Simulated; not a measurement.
## H on Al(110), shortbridge start, 2x2 cell: work function, bands and core levels

Wanted: core-level shifts and unfolded surface bands for H on Al(110), shortbridge start, 2x2 cell.

Method: DFT, PBE, plane-wave PAW, default files, scalar-relativistic.

Most raw output is cut from this account.

## Step 1: The starting structure

The cell holds 5 atoms: 5 Al. Cell: a = 4.040 Å, b = 2.857 Å, c = 20.713 Å, α = 90.0°, β = 90.0°, γ = 90.0°. It derives from Al. Vacuum lies along c.

## Step 2: The clean face

The clean face is the reference for what the added atoms change.

The input, input.yaml:

```yaml
crystal:
  lattice:
    - [4.04, 0.0, 0.0]
    - [0.0, 2.856711396, 0.0]
    - [0.0, 0.0, 20.713422792]
  atoms:
    - { symbol: Al, position: [0.0, 0.0, 0.637915951] }
    - { symbol: Al, position: [0.5, 0.5, 0.568957975] }
    - { symbol: Al, position: [0.0, 0.0, 0.5] }
    - { symbol: Al, position: [0.5, 0.5, 0.431042025] }
    - { symbol: Al, position: [0.0, 0.0, 0.362084049] }
kpoints:
  mp_grid: { grid: [10, 14, 1] }
scf:
  occupations: { method: fermi_dirac, width: 0.05 }
  n_extra_bands: 12
hamiltonian:
  xc: pbe
  pseudopotentials: { kind: paw }
output:
  forces: true
  write_potential: true
  volumetric_format: []
  dos:
    projected: true
    de: 0.05
    e_range: [-30, 12]
    method: { smearing: { sigma: 0.1, scheme: gaussian } }
efield:
  axis: 3
  dipole_correction: true
relax:
  f_tol: 0.03
  max_steps: 50
  constraints: [{ sites: [2, 3, 4] }]
```

Command:

```
$ dft run input.yaml --threads 4 --pin off --max-ram 12288MiB --backend cpu --events-out ev --progress --plain --runs-dir out
```

Wall time 12 s (4 threads of Intel Xeon Platinum 8488C (Sapphire Rapids), shared host); peak memory 0.64 GiB; 47 s of CPU time.

Step by step:

| step | energy less that of the first step (eV) | largest force component (eV/Å) |
| --- | --- | --- |
| 1 | 0.0000 | 0.2312 |
| 2 | -0.0078 | 0.0722 |
| 3 | -0.0094 | 0.0092 |

The run keeps the 4 symmetry operations that it works with, so distortions that break them were not tested.

The atoms that moved most (Å):

| atom | dx | dy | dz | length |
| --- | --- | --- | --- | --- |
| Al1 | 0.000 | 0.000 | -0.080 | 0.080 |
| Al2 | 0.000 | 0.000 | -0.008 | 0.008 |

Numbers from this step:

```yaml
free_energy: -2686.1293 eV
energy_at_zero_smearing: -2686.1239 eV
smearing_term_ts: 0.01087 eV
fermi_energy: 0.2541 eV
symmetry_operations: 4
zero_of_energy: Fermi level
share_of_occupied_states_in_no_projected_shell: 0.0158 of the occupied states in the window
dos_at_the_fermi_level: 1.192 states/eV/cell
work_function_upper_face: 3.951 eV
work_function_lower_face: 3.938 eV
```

This run's widths, added to any smearing of the DOS itself: Gaussian 0.1 eV, Lorentzian 0.1 eV plus 0.03 an eV of depth. The intensity by binding energy, zero at the Fermi level; values in % of the maximum within 13 eV:

| binding energy (eV) | 21.2 eV | 60 eV | 600 eV | 1486.7 eV | 5950 eV |
| --- | --- | --- | --- | --- | --- |
| -1 | 1.68 | 1.66 | 1.68 | 1.66 | 1.65 |
| 0 | 26.8 | 26.5 | 27.3 | 27.6 | 27.8 |
| 1 | 87.7 | 86.9 | 87.3 | 86.8 | 86.3 |
| 2 | 95.0 | 97.7 | 87.8 | 81.8 | 76.2 |
| 3 | 87.6 | 86.2 | 86.2 | 84.8 | 83.4 |
| 4 | 63.6 | 59.9 | 66.6 | 68.8 | 70.7 |
| 5 | 70.0 | 64.4 | 75.3 | 79.3 | 82.8 |
| 6 | 70.3 | 64.4 | 74.7 | 77.9 | 80.6 |
| 7 | 44.9 | 40.7 | 47.0 | 48.4 | 49.6 |
| 8 | 43.1 | 38.7 | 46.4 | 48.8 | 50.9 |
| 9 | 32.3 | 28.3 | 35.4 | 37.8 | 40.0 |
| 10 | 22.2 | 18.9 | 26.0 | 29.1 | 31.8 |
| 11 | 4.74 | 3.99 | 5.79 | 6.63 | 7.39 |
| 12 | - | 1.11 | 1.45 | 1.59 | 1.72 |

The planar mean, electrostatic potential oscillates, so the rows of the table below give means over windows of 0.5 Å about each position, cut where the curve ends. Its maxima inside the range that stand out by 2 % of the span (Å: eV): 8.92: -4.24, 10.36: -4.28, 11.80: -4.38. Its minima: 8.20: -5.26, 9.64: -5.28, 11.08: -5.35, 12.51: -5.78.

From the Fermi level. The planar mean, electrostatic potential by z; means over each step:

z (Å), planar mean, electrostatic potential (eV) and a bar from the least value:
```
      0.0       3.94 ##############################
      0.5       3.94 ##############################
      1.0       3.94 ##############################
      1.5       3.94 ##############################
      2.0       3.94 ##############################
      2.5       3.94 ##############################
      3.0       3.94 ##############################
      3.5       3.94 ##############################
      4.0       3.93 ##############################
      4.5       3.91 ##############################
      5.0       3.86 ##############################
      5.5       3.67 #############################
      6.0       3.02 ###########################
      6.5       1.09 #####################
      7.0      -2.34 ##########
      7.5      -3.79 ######
      8.0      -4.88 ##
      8.5      -4.82 ##
      9.0      -4.36 ####
      9.5      -5.04 ##
     10.0      -4.74 ###
     10.5      -4.46 ###
     11.0      -5.16 #
     11.5      -4.66 ###
     12.0      -4.77 ##
     12.5      -5.55 
     13.0      -4.29 ####
     13.5      -2.93 ########
     14.0       0.14 ##################
     14.5       2.72 ##########################
     15.0       3.57 #############################
     15.5       3.84 ##############################
     16.0       3.92 ##############################
     16.5       3.94 ##############################
     17.0       3.95 ##############################
     17.5       3.95 ##############################
     18.0       3.95 ##############################
     18.5       3.95 ##############################
     19.0       3.95 ##############################
     19.5       3.95 ##############################
     20.0       3.95 ##############################
     20.5       3.95 ##############################
```

Recipe: projected DOS times atomic cross section and asymmetry factor (unpolarised light, 45° from the beam), occupied states only, Fermi edge at 77 K, a Lorentzian width of 0.1 eV growing by 0.03 eV per eV of binding energy, and a resolution of 0.1 eV. Each atom is damped by exp[−depth/(λ cos θ)], θ = 60° from the normal, λ from the universal curve. Curves are cut 10 eV under the photon energy, above any shell that the free atom's threshold puts out of reach, or at the lower edge of the window: 11.2 eV at 21.2 eV, 12.4 eV at 60 eV, 12.4 eV at 600 eV, 12.4 eV at 1486.7 eV and 12.4 eV at 5950 eV. Matrix elements of the solid and inelastic losses aren't modelled, nor non-dipole terms, which matter above 3 keV.

How the area divides among the shells (%):

| shell | 21.2 eV | 60 eV | 600 eV | 1486.7 eV | 5950 eV |
| --- | --- | --- | --- | --- | --- |
| Al 3s | 45.2 | 37.9 | 64.5 | 79.2 | 92.8 |
| Al 3p | 54.8 | 62.1 | 35.5 | 20.8 | 7.2 |

The DOS is smeared over a finite mesh, so a small value at the Fermi level depends on both. At the Fermi level the DOS is 1.19 states/eV a cell, and on the broadened curves Al 3p holds 66 % of the total there.

## Step 3: Relaxing the atoms

System of this step: Al20H. The cell holds 21 atoms: 1 H and 20 Al. Cell: a = 8.080 Å, b = 5.713 Å, c = 21.863 Å, α = 90.0°, β = 90.0°, γ = 90.0°. It derives from Al. How the cell was made: adsorbate; added: H; site: shortbridge; coverage 0.25 monolayer; cell: 2x2; on one face. Regions: ad, 1 atom (1 H); L1, 4 atoms (4 Al); L2, 4 atoms (4 Al); L3, 4 atoms (4 Al); rest, 8 atoms (8 Al). Vacuum lies along c.

Levels and vacuum steps follow bond lengths, so the atoms are relaxed first. 12 atoms are held to stand for the bulk. A dipole correction cancels the field between unlike faces.

The input, input.yaml:

```yaml
crystal:
  lattice:
    - [8.08, 0.0, 0.0]
    - [0.0, 5.713422792, 0.0]
    - [0.0, 0.0, 21.863422792]
  atoms:
    - { symbol: H, position: [0.000706076, 0.25, 0.656961306] }
    - { symbol: Al, position: [0.0, 0.0, 0.60436204] }
    - { symbol: Al, position: [0.5, 0.0, 0.60436204] }
    - { symbol: Al, position: [0.0, 0.5, 0.60436204] }
    - { symbol: Al, position: [0.5, 0.5, 0.60436204] }
    - { symbol: Al, position: [0.25, 0.25, 0.539031203] }
    - { symbol: Al, position: [0.75, 0.25, 0.539031203] }
    - { symbol: Al, position: [0.25, 0.75, 0.539031203] }
    - { symbol: Al, position: [0.75, 0.75, 0.539031203] }
    - { symbol: Al, position: [0.0, 0.0, 0.473700367] }
    - { symbol: Al, position: [0.5, 0.0, 0.473700367] }
    - { symbol: Al, position: [0.0, 0.5, 0.473700367] }
    - { symbol: Al, position: [0.5, 0.5, 0.473700367] }
    - { symbol: Al, position: [0.25, 0.25, 0.40836953] }
    - { symbol: Al, position: [0.75, 0.25, 0.40836953] }
    - { symbol: Al, position: [0.25, 0.75, 0.40836953] }
    - { symbol: Al, position: [0.75, 0.75, 0.40836953] }
    - { symbol: Al, position: [0.0, 0.0, 0.343038694] }
    - { symbol: Al, position: [0.5, 0.0, 0.343038694] }
    - { symbol: Al, position: [0.0, 0.5, 0.343038694] }
    - { symbol: Al, position: [0.5, 0.5, 0.343038694] }
kpoints:
  mp_grid: { grid: [4, 6, 1] }
scf:
  occupations: { method: fermi_dirac, width: 0.05 }
  n_extra_bands: 16
hamiltonian:
  xc: pbe
  pseudopotentials: { kind: paw }
output:
  forces: true
  write_potential: true
  volumetric_format: []
efield:
  axis: 3
  dipole_correction: true
relax:
  f_tol: 0.03
  max_steps: 45
  constraints: [{ sites: [9, 10, 11, 12, 13, 14, 15, 16, 17, 18, 19, 20] }]
```

Run time: 37 s. Hardware: 4 threads; peak memory 1.5 GiB.

Step by step:

| step | energy less that of the first step (eV) | largest force component (eV/Å) |
| --- | --- | --- |
| 1 | 0.0000 | 0.2764 |
| 2 | -0.0353 | 0.0984 |
| 3 | -0.0404 | 0.0123 |

Forces are held to the 2 operations that the run works with; a distortion that breaks them can't arise in this run.

The atoms that moved most (Å):

| atom | dx | dy | dz | length |
| --- | --- | --- | --- | --- |
| Al3 | 0.000 | 0.007 | -0.095 | 0.095 |
| Al5 | 0.000 | -0.007 | -0.095 | 0.095 |
| H1 | -0.003 | 0.000 | -0.065 | 0.065 |
| Al4 | 0.000 | 0.015 | -0.043 | 0.046 |
| Al2 | 0.000 | -0.015 | -0.043 | 0.046 |
| Al8 | 0.000 | 0.000 | 0.027 | 0.027 |
| Al9 | 0.000 | 0.000 | 0.027 | 0.027 |
| Al6 | -0.016 | 0.000 | -0.015 | 0.022 |

The relaxed structure:

```cif
data_structure
_symmetry_space_group_name_H-M 'P 1'
_symmetry_Int_Tables_number 1
_cell_length_a 8.0800
_cell_length_b 5.7134
_cell_length_c 21.8634
_cell_angle_alpha 90.000
_cell_angle_beta 90.000
_cell_angle_gamma 90.000
_cell_volume 1009.31
loop_
_atom_site_label
_atom_site_type_symbol
_atom_site_fract_x
_atom_site_fract_y
_atom_site_fract_z
_atom_site_occupancy
H1 H 0.00030 0.25000 0.65399 1
Al2 Al 0.00002 0.99741 0.60239 1
Al3 Al 0.50001 0.00131 0.60001 1
Al4 Al 0.00002 0.50259 0.60239 1
Al5 Al 0.50001 0.49869 0.60001 1
Al6 Al 0.24802 0.25000 0.53833 1
Al7 Al 0.75205 0.25000 0.53837 1
Al8 Al 0.25002 0.75000 0.54027 1
Al9 Al 0.74998 0.75000 0.54027 1
Al10 Al 0.00000 0.00000 0.47370 1
Al11 Al 0.50000 0.00000 0.47370 1
Al12 Al 0.00000 0.50000 0.47370 1
Al13 Al 0.50000 0.50000 0.47370 1
Al14 Al 0.25000 0.25000 0.40837 1
Al15 Al 0.75000 0.25000 0.40837 1
Al16 Al 0.25000 0.75000 0.40837 1
Al17 Al 0.75000 0.75000 0.40837 1
Al18 Al 0.00000 0.00000 0.34304 1
Al19 Al 0.50000 0.00000 0.34304 1
Al20 Al 0.00000 0.50000 0.34304 1
Al21 Al 0.50000 0.50000 0.34304 1
```

Numbers from this step:

* free energy: -10760.1365 eV
* energy at zero smearing: -10760.1037 eV
* smearing term TS: 0.06566 eV
* Fermi energy: 0.05909 eV
* symmetry operations: 2
* work function, upper face: 3.934 eV
* work function, lower face: 3.926 eV

The relaxation ends 1.9 meV an atom lower, with a largest force component of 0.012 eV/Å on the free atoms. For the work function, lower face, step 2 gave 3.94 eV; this run, with 21 atoms, gives 3.93 eV.

## Step 4: Bands by layer

The main run: bands along the zone's path, each state's share in the top and middle regions, the DOS and the planar potential. The cell holds 4 small cells, so the bands are unfolded.

The input, input.yaml:

```yaml
crystal:
  lattice:
    - [8.08, 0.0, 0.0]
    - [0.0, 5.713422792, 0.0]
    - [0.0, 0.0, 21.863422792]
  atoms:
    - { symbol: H, position: [0.000304662, 0.25, 0.6539944011] }
    - { symbol: Al, position: [2.10688e-05, -0.0025884776, 0.6023867783] }
    - { symbol: Al, position: [0.5000072831, 0.001309795, 0.6000138837] }
    - { symbol: Al, position: [2.10688e-05, 0.5025884776, 0.6023867783] }
    - { symbol: Al, position: [0.5000072831, 0.498690205, 0.6000138837] }
    - { symbol: Al, position: [0.2480201837, 0.25, 0.5383283468] }
    - { symbol: Al, position: [0.7520530843, 0.25, 0.5383665232] }
    - { symbol: Al, position: [0.2500162945, 0.75, 0.5402735255] }
    - { symbol: Al, position: [0.7499800187, 0.75, 0.5402669253] }
    - { symbol: Al, position: [0.0, 0.0, 0.473700367] }
    - { symbol: Al, position: [0.5, 0.0, 0.473700367] }
    - { symbol: Al, position: [0.0, 0.5, 0.473700367] }
    - { symbol: Al, position: [0.5, 0.5, 0.473700367] }
    - { symbol: Al, position: [0.25, 0.25, 0.40836953] }
    - { symbol: Al, position: [0.75, 0.25, 0.40836953] }
    - { symbol: Al, position: [0.25, 0.75, 0.40836953] }
    - { symbol: Al, position: [0.75, 0.75, 0.40836953] }
    - { symbol: Al, position: [0.0, 0.0, 0.343038694] }
    - { symbol: Al, position: [0.5, 0.0, 0.343038694] }
    - { symbol: Al, position: [0.0, 0.5, 0.343038694] }
    - { symbol: Al, position: [0.5, 0.5, 0.343038694] }
kpoints:
  mp_grid: { grid: [6, 8, 1] }
scf:
  occupations: { method: fermi_dirac, width: 0.05 }
  n_extra_bands: 25
hamiltonian:
  xc: pbe
  pseudopotentials: { kind: paw }
output:
  forces: true
  write_potential: true
  volumetric_format: []
  dos:
    projected:
      site_lists:
        adsorbate: [0]
        layer_1: [1, 2, 3, 4]
        layer_2: [5, 6, 7, 8]
        layer_3: [9, 10, 11, 12]
        other_layers: [13, 14, 15, 16, 17, 18, 19, 20]
    de: 0.05
    e_range: [-30, 12]
    method: { smearing: { sigma: 0.15, scheme: gaussian } }
  eigenstates:
    kpoints:
      - [0.0, 0.0, 0.0]
      - [-0.125, 0.0, 0.0]
      - [-0.25, 0.0, 0.0]
      - [-0.375, 0.0, 0.0]
      - [0.5, 0.0, 0.0]
      - [0.375, 0.0, 0.0]
      # [... 9 more points ...]
      - [0.0, -0.2, 0.0]
      - [0.0, -0.1, 0.0]
    e_range: [-8.0, 4.0]
    unfold:
      supercell_matrix: [[2, 0, 0], [0, 2, 0], [0, 0, 1]]
      layers:
        axis: 3
        edges: [0.160085, 0.424701, 0.424801, 0.574653, 0.574753, 0.836946]
efield:
  axis: 3
  dipole_correction: true
```

Elapsed: 67 s, on 4 threads; peak memory 2.3 GiB; 4.3 min of CPU time.

This step gave:

```yaml
free_energy: -10760.0336 eV
energy_at_zero_smearing: -10759.9910 eV
smearing_term_ts: 0.08531 eV
fermi_energy: 0.05354 eV
share_of_occupied_states_in_no_projected_shell: 0.0162 of the occupied states in the window
dos_at_the_fermi_level: 10.14 states/eV/cell
work_function_upper_face: 3.926 eV
work_function_lower_face: 3.925 eV
```

A(k,E), total over k along the path and E. Zero: Fermi level.

Values in eV⁻¹, 12 rows by 16 columns, each cell a mean:
```
1.36 1.27 1.30 0.88 0.99 1.60 1.49 2.46 2.70 1.55 0.33 0.76 1.45 1.01 1.31 1.22
0.18 0.36 1.54 1.46 2.01 1.78 1.28 2.43 1.50 1.38 1.96 1.37 1.39 1.45 0.35 0.20
0.49 0.77 0.77 1.41 1.07 1.51 2.26 1.01 1.83 1.83 1.79 1.93 1.36 2.16 0.77 0.49
1.38 0.90 1.00 0.58 0.52 1.96 1.53 1.38 1.63 1.55 0.91 1.48 1.42 1.11 1.10 1.35
0.18 0.28 0.55 1.93 2.45 1.52 1.53 0.84 0.21 1.89 2.17 1.28 2.07 0.65 0.29 0.22
0.37 0.57 0.73 0.84 0.62 1.13 1.08 0.46 1.30 1.65 1.65 1.39 1.74 0.70 0.53 0.42
0.77 1.15 0.90 1.16 1.08 0.73 0.68 0.92 0.67 0.47 1.75 2.34 1.12 1.00 0.74 0.56
0.97 0.43 1.00 0.67 0.55 0.25 0.57 0.86 0.47 0.93 1.87 2.25 0.94 0.54 0.95 1.16
0.50 0.77 0.78 0.21 0.16 0.23 0.68 0.86 1.57 1.21 1.08 1.88 1.20 0.72 0.52 0.50
0.78 1.19 0.55 0.31 0.33 0.59 0.31 1.01 0.50 1.46 1.19 0.31 1.20 1.17 0.77 0.55
1.01 0.81 0.70 0.72 0.68 0.38 0.45 0.81 1.73 0.66 0.11 0.07 0.93 1.03 1.17 1.24
1.05 0.47 0.10 0.19 0.19 0.20 0.63 0.61 0.09 0.05 0.04 0.04 0.13 1.38 0.89 0.80
```
Columns: k along the path (Å⁻¹) from 0 to 3.75 (not evenly spaced); rows upwards: E (eV) from -7.7 to 3.39.

A(k,E), top over k along the path and E. Zero: Fermi level.

Ten even steps from '0' (0.01 eV⁻¹) to '9' (1.09 eV⁻¹), each cell a mean:
```
3671124355413752209856000114221114433
3113542001113512371332710002822330133
0000133333586250331122283231184210000
0000322365312212632132249555515300000
1113100511123117012424555625234521011
1142114022112464014576410375341143211
4522231110001610422221321554412003444
1001110101245031320002136101221000011
0000002255421113240001464434522210000
1100221421100101013444334342140100011
0002102000011022002212220203413121110
1223111011101220112221110151211311111
0142231211112100120000003434022132100
3300111101110001220000124313201212333
1000212121100001111112320031110001111
1101010000000011103443110210221121101
0012110000000120011100002001012101110
2242100000001200031000120001212221112
1201110000122000201122000000011112211
2001223333210001101100000000011221122
1010000000100002010000000000002102321
2310000000000120000000000000000110012
```
Columns: k along the path (Å⁻¹) from 0 to 3.75 (not evenly spaced); rows upwards: E (eV) from -7.7 to 3.39.

A(k,E), middle over k along the path and E. Zero: Fermi level.

Ten even steps from '_' (0.01 eV⁻¹) to '@' (3.28 eV⁻¹), each cell a mean:
```
__....__--__________::__..::::..::__%%--..::__________..__________....____
________......__________..::__....%%..::..__::__________--__....++________
__________::..______..++::..::__::::..__......--......____::..__..________
________..--__..::::........__..++..**..::..__..--....::..__..--__________
______..______::____....::____++__::..**..::......::....__....==..________
____..______==__......__::::++..__......++::..____..--..__..........______
......____..____________..++..__==______--__....__......::__++____........
______________--____..==++__..--..________**__..::______......____________
______________..++++==::__----..__..______..==--::::..::::==..____________
______________::....______--________........==::::..::..__==______________
____________..________::--__--..__________....==__..__..++....____________
____....________------..____..__..____________--::..--__--____..__________
____..____..__--______________::__..____________**--..##________....______
....__________________________......__________..::**::--..________........
________..__--__________________..______....::::__..@@__....______________
______..__..____________________::__..::::::____..**::::__..______________
______..__::______________________::..________..**..__==____....__________
____::..--________________________--______..++++________++__......________
__..____..______________________..__==++++++..__________..==____..::..____
..____::____________________________::..__________________----______......
____::____________________________--________________________----__________
__::..______________________..__..____________________________--==________
```
Columns: k along the path (Å⁻¹) from 0 to 3.75 (not evenly spaced); rows upwards: E (eV) from -7.7 to 3.39.

(Continued in part 2 of 3.)

[Logs are printed without paths, hosts, clocks, repeated set-up lines and the standing remarks that a program may print on its own settings, such as how far it seeks lower states.]

[Hosts, paths, dates, database ids (printed as entryN), source tags and the programs' standing remarks are cut or masked in the printed files.]

[Maps of the electrostatic potential energy from the program leave out the sawtooth potential of an applied field or a dipole correction, so their vacuum need not be flat; work functions include it.]
